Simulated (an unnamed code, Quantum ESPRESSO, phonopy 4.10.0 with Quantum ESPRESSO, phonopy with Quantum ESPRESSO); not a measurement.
# SrW (Pm-3m): what a setting does to phonons from forces, part 2 of 2

Which setting is enough for the force constants of SrW (Pm-3m)?

Quantum ESPRESSO 7.5; DFT LDA, scalar-relativistic, plane waves, PseudoDojo norm-conserving pseudopotentials (first level; the others are named where they enter).

So far, highest optical zone-centre mode (no LO-TO term) (cm⁻¹): step 5 (force constants by phonopy, k mesh 13×13×13) 166; step 7 (k-mesh 4×4×4) 164.

The structure was built from a prototype and need not be the compound's stable phase.

## 10. Force constants by phonopy, k mesh 6×6×6

File phonons.py:

```python
import numpy as np
import phonopy

ph = phonopy.load('phonopy_disp.yaml', produce_fc=False, is_nac=False)
f = np.load('forces.npy')
ph.forces = f - f.mean(axis=1, keepdims=True)
ph.produce_force_constants()
ph.symmetrize_force_constants()
ph.run_qpoints([[0, 0, 0]])
print('THz', np.round(ph.qpoints.frequencies[0], 3))
ph.set_irreps([0, 0, 0], degeneracy_tolerance=0.05)
ph.show_irreps()
```

On the command line:

```bash
$ python phonons.py
```

What it wrote:

```text
THz [-0.    -0.     0.     5.001  5.001  5.001]

-------------------------------
  Irreducible representations
-------------------------------
q-point: [0. 0. 0.]
Point group: m-3m
Point group at q-point: m-3m

Original rotation matrices:

     1         2         3         4         5         6
 --------  --------  --------  --------  --------  --------
  1  0  0  -1  0  0   0 -1  0   0  1  0  -1  0  0   1  0  0
  0  1  0   0 -1  0   1  0  0  -1  0  0   0 -1  0   0  1  0
  0  0  1   0  0 -1   0  0  1   0  0 -1   0  0  1   0  0 -1

     7         8         9        10        11        12
 --------  --------  --------  --------  --------  --------
[...]
13        14        15        16        17        18
 --------  --------  --------  --------  --------  --------
[...]
37        38        39        40        41        42
[...]
43        44        45        46        47        48
[...]
Transformation matrix:

 1.000  0.000  0.000
 0.000  1.000  0.000
 0.000  0.000  1.000

[...]
C4        S4       C4^2       sgh       C2        sgd
[...]
C4^2       sgh       C2        sgd       C3        S6
[...]
C2        sgd       C3        S6        C4        S4
[...]
C3        S6        C2        sgd       C3        S6
[...]
C4        S4        C3        S6        C4        S4
[...]
C3        S6        C2        sgd       C3        S6
 --------  --------  --------  --------  --------  --------
[...]
C2        sgd       C3        S6        C4        S4
 --------  --------  --------  --------  --------  --------
[...]
0  0 -1   0  0  1   0  0 -1   0  0  1   0  0 -1   0  0  1
  0 -1  0   0  1  0  -1  0  0   1  0  0   0  1  0   0 -1  0

Character table:

  1 (  -0.000): T1u
    ( 3,   0.0) ( 3, 180.0) ( 1,   0.0) ( 1, 180.0) ( 1, 180.0) ( 1,   0.0)
    ( 1,   0.0) ( 1, 180.0) ( 1, 180.0) ( 1,   0.0) ( 1, 180.0) ( 1,   0.0)
    ( 1, 180.0) ( 1,   0.0) ( 1, 180.0) ( 1,   0.0) ( 0,   0.0) ( 0,   0.0)
[...]
4 (   5.001): T1u
[...]
( 0,   0.0) ( 0,   0.0) ( 1, 180.0) ( 1,   0.0) ( 0,   0.0) ( 0,   0.0)
    ( 1, 180.0) ( 1,   0.0) ( 0,   0.0) ( 0,   0.0) ( 1,   0.0) ( 1, 180.0)
```

The highest optical mode goes from 166.4 cm⁻¹ in the first run to 166.8 cm⁻¹ in the same cell.

## 11. Side by side: Quantum ESPRESSO LDA PseudoDojo 58 (own cell), k 13x13x13 and Quantum ESPRESSO LDA PseudoDojo 58, k 6x6x6

Modes are paired by rank here, not by symmetry.

Numbers from this step:

* root-mean-square difference: 0.44 cm⁻¹
* largest difference: 0.44 cm⁻¹

Mode numbers are those of the first run; the acoustic modes at Γ are left out. Frequencies side by side, by row:

```csv
q (reciprocal lattice),mode,"Quantum ESPRESSO LDA PseudoDojo 58 (own cell), k 13x13x13 (cm⁻¹)","Quantum ESPRESSO LDA PseudoDojo 58, k 6x6x6 (cm⁻¹)"
0 0 0,4,166.4,166.8
0 0 0,5,166.4,166.8
0 0 0,6,166.4,166.8
```

The largest difference on the solved modes is 0.44 cm⁻¹, 0.26 % of the first level's highest frequency.

## 12. Displaced cells, k mesh 9×9×9

File forces.py:

```python
import os
import numpy as np
from ase.io import read, write
from ase.calculators.espresso import Espresso, EspressoProfile
from glob import glob

def calculator(label):
    return Espresso(profile=EspressoProfile(command='mpirun -n 2 pw.x -nk 2', pseudo_dir=os.path.abspath('pseudo')), directory=label,
                    pseudopotentials={'Sr': 'Sr.upf', 'W': 'W.upf'}, kpts=(9, 9, 9),
                    input_data=dict(ecutwfc=58.0, ecutrho=232.0, occupations='smearing', smearing='fd', degauss=0.00735, conv_thr=1e-10,
                                    mixing_beta=0.7, electron_maxstep=200, tprnfor=True, tstress=False))

forces = []
for name in sorted(glob('POSCAR-*')):
    atoms = read(name, format='vasp')
    atoms.calc = calculator(name.replace('POSCAR', 'disp'))
    forces.append(atoms.get_forces())
    print(name, 'energy', round(atoms.get_potential_energy(), 6), 'eV  largest force', round(float(abs(forces[-1]).max()), 5), 'eV/A', flush=True)
np.save('forces.npy', np.array(forces))
```

File POSCAR:

```
Sr W 
 1.0000000000000000
     3.5738968999999989    0.0000000000000000    0.0000000000000000
     0.0000000000000000    3.5738968999999989    0.0000000000000000
     0.0000000000000000    0.0000000000000000    3.5738968999999989
 Sr  W  
   1   1
Direct
  0.0000000000000000  0.0000000000000000  0.0000000000000000
  0.4999999999999999  0.4999999999999999  0.4999999999999999
```

File displace.py:

```python
import phonopy
from phonopy.interface.calculator import read_crystal_structure, write_supercells_with_displacements

cell, info = read_crystal_structure('POSCAR', interface_mode='vasp')
ph = phonopy.Phonopy(cell, supercell_matrix=[1, 1, 1], primitive_matrix='P')
ph.generate_displacements(distance=0.02)
write_supercells_with_displacements('vasp', ph.supercell, ph.supercells_with_displacements)
ph.save('phonopy_disp.yaml')
print(len(ph.supercells_with_displacements), 'displaced supercells of', len(ph.supercell), 'atoms')
```

On the command line:

```bash
$ python displace.py
$ python forces.py
```

What it wrote:

```text
POSCAR-001 energy -2994.400354 eV  largest force 0.12177 eV/A
POSCAR-002 energy -2994.400354 eV  largest force 0.12177 eV/A
```

The largest force component is 0.12 eV/Å.

## 13. From forces to phonons, k mesh 9×9×9

phonons.py is that of step 10.

On the command line:

```bash
$ python phonons.py
```

What it wrote:

```text
THz [-0.     0.     0.     5.008  5.008  5.008]

-------------------------------
  Irreducible representations
-------------------------------
q-point: [0. 0. 0.]
Point group: m-3m
Point group at q-point: m-3m

Original rotation matrices:

     1         2         3         4         5         6
 --------  --------  --------  --------  --------  --------
  1  0  0  -1  0  0   0 -1  0   0  1  0  -1  0  0   1  0  0
  0  1  0   0 -1  0   1  0  0  -1  0  0   0 -1  0   0  1  0
  0  0  1   0  0 -1   0  0  1   0  0 -1   0  0  1   0  0 -1

     7         8         9        10        11        12
 --------  --------  --------  --------  --------  --------
[...]
13        14        15        16        17        18
 --------  --------  --------  --------  --------  --------
[...]
37        38        39        40        41        42
[...]
43        44        45        46        47        48
[...]
Transformation matrix:

 1.000  0.000  0.000
 0.000  1.000  0.000
 0.000  0.000  1.000

[...]
C4        S4       C4^2       sgh       C2        sgd
[...]
C4^2       sgh       C2        sgd       C3        S6
[...]
C2        sgd       C3        S6        C4        S4
[...]
C3        S6        C2        sgd       C3        S6
[...]
C4        S4        C3        S6        C4        S4
[...]
C3        S6        C2        sgd       C3        S6
 --------  --------  --------  --------  --------  --------
[...]
C2        sgd       C3        S6        C4        S4
 --------  --------  --------  --------  --------  --------
[...]
0  0 -1   0  0  1   0  0 -1   0  0  1   0  0 -1   0  0  1
  0 -1  0   0  1  0  -1  0  0   1  0  0   0  1  0   0 -1  0

Character table:

  1 (  -0.000): T1u
    ( 3,   0.0) ( 3, 180.0) ( 1,   0.0) ( 1, 180.0) ( 1, 180.0) ( 1,   0.0)
    ( 1,   0.0) ( 1, 180.0) ( 1, 180.0) ( 1,   0.0) ( 1, 180.0) ( 1,   0.0)
    ( 1, 180.0) ( 1,   0.0) ( 1, 180.0) ( 1,   0.0) ( 0,   0.0) ( 0,   0.0)
[...]
4 (   5.008): T1u
[...]
( 0,   0.0) ( 0,   0.0) ( 1, 180.0) ( 1,   0.0) ( 0,   0.0) ( 0,   0.0)
    ( 1, 180.0) ( 1,   0.0) ( 0,   0.0) ( 0,   0.0) ( 1,   0.0) ( 1, 180.0)
```

The highest optical mode goes from 166.4 cm⁻¹ in the first run to 167.0 cm⁻¹ in the same cell.

## 14. Side by side: Quantum ESPRESSO LDA PseudoDojo 58 (own cell), k 13x13x13 and Quantum ESPRESSO LDA PseudoDojo 58, k 9x9x9

Modes are paired by rank here, not by symmetry.

Numbers from this step:

```yaml
root_mean_square_difference: 0.68 cm⁻¹
largest_difference: 0.68 cm⁻¹
```

Mode numbers are those of the first run; the acoustic modes at Γ are left out. Frequencies side by side, by row:

```csv
q (reciprocal lattice),mode,"Quantum ESPRESSO LDA PseudoDojo 58 (own cell), k 13x13x13 (cm⁻¹)","Quantum ESPRESSO LDA PseudoDojo 58, k 9x9x9 (cm⁻¹)"
0 0 0,4,166.4,167
0 0 0,5,166.4,167
0 0 0,6,166.4,167
```

The largest difference on the solved modes is 0.68 cm⁻¹, 0.41 % of the first level's highest frequency.

## 15. Displaced cells, k mesh 12×12×12

Changes to forces.py since step 12:

```diff
@@ -8,3 +8,3 @@
     return Espresso(profile=EspressoProfile(command='mpirun -n 2 pw.x -nk 2', pseudo_dir=os.path.abspath('pseudo')), directory=label,
-                    pseudopotentials={'Sr': 'Sr.upf', 'W': 'W.upf'}, kpts=(9, 9, 9),
+                    pseudopotentials={'Sr': 'Sr.upf', 'W': 'W.upf'}, kpts=(12, 12, 12),
                     input_data=dict(ecutwfc=58.0, ecutrho=232.0, occupations='smearing', smearing='fd', degauss=0.00735, conv_thr=1e-10,
```

POSCAR is that of step 12.

displace.py is that of step 12.

On the command line:

```bash
$ python displace.py
$ python forces.py
```

What it wrote:

```text
POSCAR-001 energy -2994.404491 eV  largest force 0.12145 eV/A
POSCAR-002 energy -2994.404491 eV  largest force 0.12145 eV/A
```

The largest force component is 0.12 eV/Å.

## 16. From forces to phonons, k mesh 12×12×12

phonons.py is that of step 13.

On the command line:

```bash
$ python phonons.py
```

What it wrote:

```text
THz [-0.    -0.     0.     5.001  5.001  5.001]

-------------------------------
  Irreducible representations
-------------------------------
q-point: [0. 0. 0.]
Point group: m-3m
Point group at q-point: m-3m

Original rotation matrices:

     1         2         3         4         5         6
 --------  --------  --------  --------  --------  --------
  1  0  0  -1  0  0   0 -1  0   0  1  0  -1  0  0   1  0  0
  0  1  0   0 -1  0   1  0  0  -1  0  0   0 -1  0   0  1  0
  0  0  1   0  0 -1   0  0  1   0  0 -1   0  0  1   0  0 -1

     7         8         9        10        11        12
 --------  --------  --------  --------  --------  --------
[...]
13        14        15        16        17        18
 --------  --------  --------  --------  --------  --------
[...]
37        38        39        40        41        42
[...]
43        44        45        46        47        48
[...]
Transformation matrix:

 1.000  0.000  0.000
 0.000  1.000  0.000
 0.000  0.000  1.000

[...]
C4        S4       C4^2       sgh       C2        sgd
[...]
C4^2       sgh       C2        sgd       C3        S6
[...]
C2        sgd       C3        S6        C4        S4
[...]
C3        S6        C2        sgd       C3        S6
[...]
C4        S4        C3        S6        C4        S4
[...]
C3        S6        C2        sgd       C3        S6
 --------  --------  --------  --------  --------  --------
[...]
C2        sgd       C3        S6        C4        S4
 --------  --------  --------  --------  --------  --------
[...]
0  0 -1   0  0  1   0  0 -1   0  0  1   0  0 -1   0  0  1
  0 -1  0   0  1  0  -1  0  0   1  0  0   0  1  0   0 -1  0

Character table:

  1 (  -0.000): T1u
    ( 3,   0.0) ( 3, 180.0) ( 1,   0.0) ( 1, 180.0) ( 1, 180.0) ( 1,   0.0)
    ( 1,   0.0) ( 1, 180.0) ( 1, 180.0) ( 1,   0.0) ( 1, 180.0) ( 1,   0.0)
    ( 1, 180.0) ( 1,   0.0) ( 1, 180.0) ( 1,   0.0) ( 0,   0.0) ( 0,   0.0)
[...]
4 (   5.001): T1u
[...]
( 0,   0.0) ( 0,   0.0) ( 1, 180.0) ( 1,   0.0) ( 0,   0.0) ( 0,   0.0)
    ( 1, 180.0) ( 1,   0.0) ( 0,   0.0) ( 0,   0.0) ( 1,   0.0) ( 1, 180.0)
```

The highest optical mode goes from 166.4 cm⁻¹ in the first run to 166.8 cm⁻¹ in the same cell.

## 17. Side by side: Quantum ESPRESSO LDA PseudoDojo 58 (own cell), k 13x13x13 and Quantum ESPRESSO LDA PseudoDojo 58, k 12x12x12

Modes are paired by rank here, not by symmetry.

Worked out from the results:

- root-mean-square difference: 0.46 cm⁻¹
- largest difference: 0.46 cm⁻¹

Mode numbers are those of the first run; the acoustic modes at Γ are left out. Frequencies side by side, by row:

```csv
q (reciprocal lattice),mode,"Quantum ESPRESSO LDA PseudoDojo 58 (own cell), k 13x13x13 (cm⁻¹)","Quantum ESPRESSO LDA PseudoDojo 58, k 12x12x12 (cm⁻¹)"
0 0 0,4,166.4,166.8
0 0 0,5,166.4,166.8
0 0 0,6,166.4,166.8
```

The largest difference on the solved modes is 0.46 cm⁻¹, 0.28 % of the first level's highest frequency.

## 18. All levels side by side

Results are set side by side.

Optical modes at the zone centre, no LO-TO term. Levels:

```csv
level,volume (Å³/atom),highest (cm⁻¹),median (cm⁻¹),lowest optical (cm⁻¹),imaginary modes
"Quantum ESPRESSO LDA PseudoDojo 58 (own cell), k 13x13x13",22.82,166.4,166.4,166.4,0
"Quantum ESPRESSO LDA PseudoDojo 58, k 4x4x4",22.82,164.1,164.1,164.1,0
"Quantum ESPRESSO LDA PseudoDojo 58, k 6x6x6",22.82,166.8,166.8,166.8,0
"Quantum ESPRESSO LDA PseudoDojo 58, k 9x9x9",22.82,167,167,167,0
"Quantum ESPRESSO LDA PseudoDojo 58, k 12x12x12",22.82,166.8,166.8,166.8,0
```

The highest mode spans 164.1 to 167.0 cm⁻¹ over the rows.

## 19. What came out

```json
{"space group after relaxation": "Pm-3m", "highest and lowest optical mode, Quantum ESPRESSO LDA PseudoDojo 58 (own cell), k 13x13x13": "166 and 166 cm⁻¹", "highest and lowest optical mode, Quantum ESPRESSO LDA PseudoDojo 58, k 4x4x4": "164 and 164 cm⁻¹", "highest and lowest optical mode, Quantum ESPRESSO LDA PseudoDojo 58, k 6x6x6": "167 and 167 cm⁻¹", "highest and lowest optical mode, Quantum ESPRESSO LDA PseudoDojo 58, k 9x9x9": "167 and 167 cm⁻¹", "highest and lowest optical mode, Quantum ESPRESSO LDA PseudoDojo 58, k 12x12x12": "167 and 167 cm⁻¹", "highest optical zone-centre mode (no LO-TO term) (first level)": "166.4 cm⁻¹"}
```

In words: Of the settings tried, k 6x6x6, k 9x9x9 and k 12x12x12 hold all modes within 2 cm⁻¹ of the first run, whose highest mode lies at 166 cm⁻¹. With Quantum ESPRESSO LDA the optical modes of SrW at the zone centre lie at 166 cm⁻¹, so it is stable at Γ. No row of the table has an imaginary mode at the zone centre; other wavevectors were not solved. Against the first run, k 6x6x6 comes nearest (0.4 cm⁻¹ at most) and k 4x4x4 is farthest (2.3 cm⁻¹). The first run is the reference of this series, not a converged limit; all members share its relaxed cell. These are harmonic frequencies at zero temperature: anharmonic shifts and linewidths and thermal expansion are left out. Spin-orbit coupling is left out, which can matter for the heavy elements here. In a metal the frequencies hang on the k mesh and the smearing, most of all near Kohn anomalies. The unnamed code's run uses PAW files made for PBE under another functional. The structure is a hypothetical one, built on a prototype.

[Host names and launcher messages were left out of these logs when they were recorded.]

[Logs are printed without paths, hosts, clocks, repeated set-up lines and the standing remarks that a program may print on its own settings, such as how far it seeks lower states.]

[Hosts, paths, dates, database ids (printed as entryN), source tags and the programs' standing remarks are cut or masked in the printed files.]
